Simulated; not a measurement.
**What other settings do to the phonons of Cd2C (model cell, started as cuprite)**

Which inputs matter for the phonons of Cd2C (model cell, started as cuprite), and which break the run?

Calculated with an electronic-structure code; DFT PBEsol, scalar-relativistic, plane waves, PAW.

This is a report of a sequence of runs, with most program output left out.

The structure was built from a prototype and need not be the compound's stable phase.

### 1. The structure

Symmetry: Pn-3m, No. 224, cubic system. The conventional cell has a = 4.881 Å, b = 4.881 Å, c = 4.881 Å, α = 90.00°, β = 90.00°, γ = 90.00°. Nearest to C lie 4 Cd at 2.11 Å. Nearest to Cd lie 2 C at 2.11 Å. Farther neighbours are not listed.

Structure file:

```cif
data_structure
_symmetry_space_group_name_H-M 'P 1'
_symmetry_Int_Tables_number 1
_cell_length_a 4.8810
_cell_length_b 4.8810
_cell_length_c 4.8810
_cell_angle_alpha 90.000
_cell_angle_beta 90.000
_cell_angle_gamma 90.000
_cell_volume 116.29
loop_
_atom_site_label
_atom_site_type_symbol
_atom_site_fract_x
_atom_site_fract_y
_atom_site_fract_z
_atom_site_occupancy
C1 C 0.00000 0.00000 0.00000 1
C2 C 0.50000 0.50000 0.50000 1
Cd3 Cd 0.25000 0.25000 0.25000 1
Cd4 Cd 0.75000 0.75000 0.25000 1
Cd5 Cd 0.75000 0.25000 0.75000 1
Cd6 Cd 0.25000 0.75000 0.75000 1
```

### 2. Zone-centre response

The cell comes from relaxations at this level that are not shown. The zone centre comes first: it holds the modes that light can see, as far as symmetry allows. The response to a homogeneous field gives the Born charges and the dielectric tensor, and its change with displacement the Raman tensors.

Input file input.yaml:

```yaml
crystal:
  lattice:
    - [4.8809957163, 0.0, 0.0]
    - [0.0, 4.8809957163, 0.0]
    - [0.0, 0.0, 4.8809957163]
  atoms:
    - { symbol: C, position: [0.0, 0.0, 0.0] }
    - { symbol: C, position: [0.5, 0.5, 0.5] }
    - { symbol: Cd, position: [0.25, 0.25, 0.25] }
    - { symbol: Cd, position: [0.75, 0.75, 0.25] }
    - { symbol: Cd, position: [0.75, 0.25, 0.75] }
    - { symbol: Cd, position: [0.25, 0.75, 0.75] }
kpoints:
  mp_grid: { grid: [6, 6, 6] }
hamiltonian:
  xc: pbesol
scf:
  occupations: { method: fixed }
output:
  eigenvalues: true
phonons:
  method: dfpt
  dielectric: true
  rigid_motions: translations
  raman: true
```

Command:

```
$ dft run input.yaml --threads 8 --pin off --max-ram 14336MiB --backend cpu --events-out ev --progress --plain --runs-dir out
```

Run time: 3.4 min. Hardware: 8 threads of Arm Neoverse V2, shared host; peak memory 3.2 GiB.

This step gave:

```yaml
gap_on_the_k_mesh: 0.5821 eV
volume_per_atom: 19.38 Å³
sum_rule_residual_before_enforcement: 1.83e-5 eV/Å²
miss_of_the_charge_sum_rule: 0.003577 e
estimated_error_of_the_dielectric_tensor: 0.05246
estimated_error_of_the_born_charges: 0.02203 e
point_group: m-3m
highest_optical_mode_at_the_zone_centre_no_lo_to_term: 598.4 cm⁻¹
lowest_optical_zone_centre_mode: 56.87 cm⁻¹
mean_high_frequency_dielectric_constant: 12.22
largest_born_charge_third_of_the_trace: -2.565 e
mean_static_dielectric_constant: 13.80
top_of_the_zone_centre_spectrum_with_the_field: 631.9 cm⁻¹
```

Without the LO-TO term. Patterns of degenerate modes are one choice out of their space. The modes at Γ (shares of kinetic energy by element, %):

```
mode  frequency (cm⁻¹)  symmetry  C %  Cd %
   1               0.0  acoustic    5    95
   2               0.0  acoustic    5    95
   3               0.0  acoustic    5    95
   4              56.9       T2u    0   100
   5              56.9       T2u    0   100
   6              56.9       T2u    0   100
   7             113.1       T1u    6    94
   8             113.1       T1u    6    94
   9             113.1       T1u    6    94
  10             117.6        Eu    0   100
  11             117.6        Eu    0   100
  12             237.3       A2u    0   100
  13             533.1       T2g  100     0
  14             533.1       T2g  100     0
  15             533.1       T2g  100     0
  16             598.4       T1u   89    11
  17             598.4       T1u   89    11
  18             598.4       T1u   89    11
```

Displacements in mode 6 (56.9 cm⁻¹), the largest set to 1:
```
C1   0.00  0.00  0.00
C2   0.00  0.00  0.00
Cd3  0.82 -0.56 -0.26
Cd4  0.44 -0.18  0.26
Cd5 -0.44  0.56  1.00
Cd6 -0.82  0.18 -1.00
```

Displacements in mode 18 (598.4 cm⁻¹), the largest set to 1:
```
C1   0.00 -0.30  1.00
C2   0.00 -0.30  1.00
Cd3 -0.03 -0.03 -0.04
Cd4  0.06  0.06 -0.07
Cd5 -0.06  0.06 -0.07
Cd6  0.03 -0.03 -0.04
```

Before it was imposed, the acoustic sum rule was missed by 1.8e-5 eV/Å² and the charge sum rule by 0.0036 e. Small misses are needed for a sound result but don't prove that mesh and cutoff are converged. The lowest optical mode is real, 56.9 cm⁻¹.

The log warns of the k mesh: “the force constants stand on the 6×6×6 k-mesh, whose period is 8.94 times the interband length at k = (0.0000, 0.0000, 0.0000), direct gap 1.141 eV, under 14: take them and everything formed from them as unconverged”.

### 3. Phonons on a q mesh

Stability and thermal properties need the whole zone. Linear response on a 2×2×2 q mesh gives force constants as far as a supercell of that size would, and the tensors from the zone-centre run are typed in so that the long-range dipole term is interpolated apart.

input.yaml, the sections that differ from step 2:

```yaml
phonons:
  method: dfpt
  qmesh: [2, 2, 2]
  temperatures: { t_max: 1000, t_step: 50 }
  qpath:
    path:
      - [[0.0, 0.0, 0.0], [0.0, 0.5, 0.0], [0.5, 0.5, 0.0], [0.0, 0.0, 0.0], [0.5, 0.5, 0.5], [0.0, 0.5, 0.0]]
      - [[0.5, 0.5, 0.5], [0.5, 0.5, 0.0]]
    npoints: 10
  non_analytic_term:
    high_frequency_dielectric_tensor: [[12.2202, 0.0, 0.0], [0.0, 12.2202, 0.0], [0.0, 0.0, 12.2202]]
    born_effective_charges:
      - { species: C, tensor: [[-2.5651, 0.0, 0.0], [0.0, -2.5651, 0.0], [0.0, 0.0, -2.5651]] }
      - { species: C, tensor: [[-2.5651, 0.0, 0.0], [0.0, -2.5651, 0.0], [0.0, 0.0, -2.5651]] }
      - { species: Cd, tensor: [[1.2825, 0.7679, 0.7679], [0.7679, 1.2825, 0.7679], [0.7679, 0.7679, 1.2825]] }
      - { species: Cd, tensor: [[1.2825, 0.7679, -0.7679], [0.7679, 1.2825, -0.7679], [-0.7679, -0.7679, 1.2825]] }
      - { species: Cd, tensor: [[1.2825, -0.7679, 0.7679], [-0.7679, 1.2825, -0.7679], [0.7679, -0.7679, 1.2825]] }
      - { species: Cd, tensor: [[1.2825, -0.7679, -0.7679], [-0.7679, 1.2825, 0.7679], [-0.7679, 0.7679, 1.2825]] }
    source: "zone-centre run at this cell"
# crystal, kpoints, hamiltonian, scf, output: as in step 2
```

Elapsed: 71 s, on 8 threads; peak memory 1.9 GiB.

This step gave:

```
sum-rule residual before enforcement                       : 1.96e-5 eV/Å²
lowest frequency on the path                               : 0 cm⁻¹
highest frequency on the path or at a solved wavevector    : 631.9 cm⁻¹
mean frequency                                             : 250.8 cm⁻¹
Debye temperature (second moment)                          : 632 K
logarithmic mean frequency                                 : 154.3 cm⁻¹
lowest mode on the q mesh (acoustic modes at Γ apart)      : 33.41 cm⁻¹
zero-point energy per atom                                 : 46.64 meV
heat capacity at 300 K                                     : 20.92 J/(mol atoms K)
vibrational entropy at 300 K                               : 34.81 J/(mol atoms K)
edges of the widest gap between branches, on path and mesh : 241.6, 521 cm⁻¹
```

Frequencies (cm⁻¹) solved at each irreducible wavevector; negative means imaginary. Frequencies by wavevector, by row:

```
q in reciprocal lattice units  star  mode 1  mode 2  mode 3  mode 4  mode 16  mode 17  mode 18
                        0 0 0     1       0       0       0    56.9    598.4    598.4    598.4
                     0 0 -0.5     3    43.4    43.4    67.2    67.2    585.6    591.7    591.7
                  0 -0.5 -0.5     3    33.4    33.4    70.8    70.8    569.8    574.7    574.7
               -0.5 -0.5 -0.5     1    47.1    47.1    47.1    52.1    617.7    617.7    617.7
```

Symmetry leaves 4 wavevectors to solve. The lowest mode among them, the acoustic zeros apart, lies at q = (0, -0.5, -0.5) and is real, 33.4 cm⁻¹.

### 4. Test: SCF threshold 1e-05 eV

The change under test: SCF threshold 1e-05 eV. Left out, the threshold of a response run is 1e-10 eV or tighter, since second derivatives need a tighter ground state than energies do; the typed value is looser. Against the base run the input also has its own field response in place of the typed tensors and a cap on SCF iterations.

input.yaml, the sections that differ from step 3:

```yaml
scf:
  occupations: { method: fixed }
  max_iter: 60
  convergence: { dr2_threshold: 1.0e-05 }
phonons:
  method: dfpt
  dielectric: true
  rigid_motions: translations
  qmesh: [2, 2, 2]
  temperatures: { t_max: 1000, t_step: 50 }
  qpath:
    path:
      - [[0.0, 0.0, 0.0], [0.0, 0.5, 0.0], [0.5, 0.5, 0.0], [0.0, 0.0, 0.0], [0.5, 0.5, 0.5], [0.0, 0.5, 0.0]]
      - [[0.5, 0.5, 0.5], [0.5, 0.5, 0.0]]
    npoints: 10
# crystal, kpoints, hamiltonian, output: as in step 3
```

Elapsed: 98 s, on 8 threads; peak memory 2 GiB.

This step gave:

| Item | Value |
| --- | --- |
| gap on the k-mesh | 0.5819 eV |
| sum-rule residual before enforcement | 0.01193 eV/Å² |
| miss of the charge sum rule | 0.007424 e |
| estimated error of the dielectric tensor | 0.04865 |
| estimated error of the Born charges | 0.03280 e |
| mean high-frequency dielectric constant | 12.27 |
| largest Born charge (third of the trace) | -2.569 e |
| mean static dielectric constant | 13.85 |
| lowest mode on the q mesh (acoustic modes at Γ apart) | 33.4 cm⁻¹ |

Frequencies (cm⁻¹) solved at each irreducible wavevector; negative means imaginary. Frequencies by wavevector, by row:

(Unchanged from step 3.)

Without the LO-TO term. Patterns of degenerate modes are one choice out of their space. Modes at Γ, with each element's share of the kinetic energy:

(Unchanged from step 2.)

With SCF threshold 1e-05 eV the modes on the same q mesh, paired by rank, move by less than 0.1 cm⁻¹.

The log warns of the k mesh: “the force constants stand on the 6×6×6 k-mesh, whose period is 8.94 times the interband length at k = (0.0000, 0.0000, 0.0000), direct gap 1.140 eV, under 14: take them and everything formed from them as unconverged”.

### 5. Test: cold smearing 0.2 eV

The change under test: cold smearing 0.2 eV. Against the base run the input also has no typed dielectric and Born tensors.

The program narrowed the width to 0.0808 eV.

Changes to input.yaml since step 4:

```diff
@@ -17,5 +17,3 @@
 scf:
-  occupations: { method: fixed }
-  max_iter: 60
-  convergence: { dr2_threshold: 1.0e-05 }
+  occupations: { method: cold, width: 0.2 }
 output:
@@ -24,4 +22,2 @@
   method: dfpt
-  dielectric: true
-  rigid_motions: translations
   qmesh: [2, 2, 2]
```

The job ended after 95 s (8 threads; peak memory 1.9 GiB).

Numbers from this step:

| Item | Value |
| --- | --- |
| gap on the k-mesh | 0.5821 eV |
| sum-rule residual before enforcement | 3.80e-5 eV/Å² |
| miss of the charge sum rule | 0.006755 e |
| estimated error of the dielectric tensor | 0.04873 |
| estimated error of the Born charges | 0.02288 e |
| lowest mode on the q mesh (acoustic modes at Γ apart) | 33.41 cm⁻¹ |

Frequencies (cm⁻¹) solved at each irreducible wavevector; negative means imaginary. Frequencies by wavevector, by row:

(Unchanged from step 3.)

Without the LO-TO term. Patterns of degenerate modes are one choice out of their space. The modes at Γ (shares of kinetic energy by element, %):

(Unchanged from step 2.)

With cold smearing 0.2 eV the modes on the same q mesh, paired by rank, move by less than 0.1 cm⁻¹.

### 6. Results

```
highest optical mode at the zone centre (no LO-TO term), base                   : 598 cm⁻¹
lowest optical zone-centre mode, base                                           : 56.9 cm⁻¹
highest optical mode at the zone centre (no LO-TO term), SCF threshold 1e-05 eV : 598 cm⁻¹
lowest optical zone-centre mode, SCF threshold 1e-05 eV                         : 56.9 cm⁻¹
highest optical mode at the zone centre (no LO-TO term), cold smearing 0.2 eV   : 598 cm⁻¹
lowest optical zone-centre mode, cold smearing 0.2 eV                           : 56.9 cm⁻¹
```

In words: With SCF threshold 1e-05 eV the modes on the same q mesh, paired by rank, move by less than 0.1 cm⁻¹. With cold smearing 0.2 eV the modes on the same q mesh, paired by rank, move by less than 0.1 cm⁻¹. With the field response the log warns that the k mesh is coarse for the force constants too, so the frequencies may not be converged. The program warns that the interpolation holds no quadrupole term, so branches close to Γ can be off in this crystal. The starting cell was built on a prototype and not taken from a measurement, so the phase need not exist. These are harmonic frequencies at zero temperature: anharmonic shifts, linewidths and thermal expansion are left out.

[Logs are printed without paths, hosts, clocks, repeated set-up lines and the standing remarks that a program may print on its own settings, such as how far it seeks lower states.]

[Hosts, paths, dates, database ids (printed as entryN), source tags and the programs' standing remarks are cut or masked in the printed files.]
